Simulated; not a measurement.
**SiBi (built on the sites of a database entry of SnSb): the cell at rest**

Symmetry: Fm-3m, No. 225, cubic system. Conventional cell: a = 5.798 Å, b = 5.798 Å, c = 5.798 Å, α = 90.00°, β = 90.00°, γ = 90.00°. Nearest to Si lie 6 Bi at 2.90 Å. Bi has 6 Si at 2.90 Å nearest. Farther neighbours are not listed.

```
method                                       : DFT PBEsol, scalar-relativistic, plane waves, PAW
program                                      : unnamed code
settings of one run                          : cutoff 420 eV, 12×12×12 k-mesh, Methfessel-Paxton occupations, smearing width 0.15 eV
cost                                         : 3 runs, 8.2 s in all on 4 threads of Arm Neoverse V1, shared host (the runs of this entry)
notes                                        : The structure was built from a prototype and need not be the compound’s stable phase. The runs are without spin polarisation, although the cell has an odd electron count. Spin-orbit coupling is left out, which can matter for the heavy elements here. The starting cell was built on a prototype and not taken from a measurement, so the phase need not exist.
space group after relaxation (within 0.01 Å) : Fm-3m
lattice constant a                           : 5.798 Å
lattice constant b                           : 5.798 Å
lattice constant c                           : 5.798 Å
volume per atom                              : 24.4 Å³
```

The forces vanish by symmetry and the pressure is 0.000 GPa, within the tolerances set. The cell now holds 24.37 Å³/atom. The relaxation keeps the symmetry of its start, so it says nothing on stability against lower symmetry.

[Logs are printed without paths, hosts, clocks, repeated set-up lines and the standing remarks that a program may print on its own settings, such as how far it seeks lower states.]

[Hosts, paths, dates, database ids (printed as entryN), source tags and the programs' standing remarks are cut or masked in the printed files.]
